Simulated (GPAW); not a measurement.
# O/Ta(110): dipole along the normal against field, fitted and tested on a withheld row

System: O/Ta(110), 4 Ta and 1 O in the cell. Cell as run: a = 2.867, b = 2.867, c = 25.382 Å, angles 90.0, 90.0, 70.5°, 5 atoms. From the study “O/Ta(110) in an electric field”.

Method: GPAW, PAW setups; slab in vacuum, relaxation; induced dipole against applied field (GPAW 26.7.0). Settings shared by all rows: cutoff 500 eV. A step this large can push the bands of the two faces into overlap; where that closed the gap, the step is pinned by the semilocal gap, which is too small. The in-plane lattice was kept as typed, which isn't the functional's own and leaves some strain; spin-orbit coupling and temperature are left out.

The table, with one value held back:

| field (V/Å) | dipole along the normal (e·Å) |
| --- | --- |
| -0.2 | -0.2604 |
| -0.1 | -0.2119 |
| -0.05 | -0.1877 |
| 0 | ? |
| 0.05 | -0.1390 |
| 0.1 | -0.1147 |
| 0.2 | -0.0659 |
| 0.3 | -0.0171 |

Choose a law, fit it, and give the withheld dipole along the normal (field = 0 V/Å).

**Law.** In a weak field the induced dipole is proportional to the field, so the points should lie on a straight line whose intercept is the permanent dipole. In symbols, p = c0 + c1 F, with dipole along the normal in e·Å.

**Fit.** Least squares on 7 rows: the means are 0.0428571 for F and -0.142386 for the value; the sums about the means are Sxx = 0.182143 and Sxy = 0.0886407. So c1 = Sxy/Sxx = 0.486655 and c0 = -0.142386 − c1 × 0.0428571 = -0.163242.

| field (V/Å) | computed | fit | computed − fit |
| --- | --- | --- | --- |
| -0.2 | -0.2604 | -0.26057 | 0.00017 |
| -0.1 | -0.2119 | -0.21191 | 0.00001 |
| -0.05 | -0.1877 | -0.18757 | -0.00013 |
| 0.05 | -0.1390 | -0.13891 | -0.00009 |
| 0.1 | -0.1147 | -0.11458 | -0.00012 |
| 0.2 | -0.0659 | -0.06591 | 0.00001 |
| 0.3 | -0.0171 | -0.01725 | 0.00015 |

The slope, 0.487 e Å²/V, is the response of the cell; times 14.40 eV Å it is a polarisability volume α of 7.01 Å³. Over the cell's area of 7.747 Å², 4πα/A = 11.4 Å, which in a slab model is d (1 − 1/ε).

**Prediction.** At field = 0 V/Å the law predicts -0.16324 e·Å. The computed value is -0.1637 e·Å, 0.00046 below the prediction (0.3 % of it). The row lies between fitted rows, so this is an interpolation. The miss is 4 times the rms residual of the fit, 0.00011.

Wall times in the study that this comes from, which may hold more runs than are used here (GPAW, whole script, PBE, Ta4O, 5 atoms, k-mesh 12×12, cutoff 500 eV): 8 runs, 5.1 to 9.1 min each, on 1 thread of Arm Neoverse V1, shared host.

[Hosts, paths, dates, database ids (printed as entryN), source tags and the programs' standing remarks are cut or masked in the printed files.]
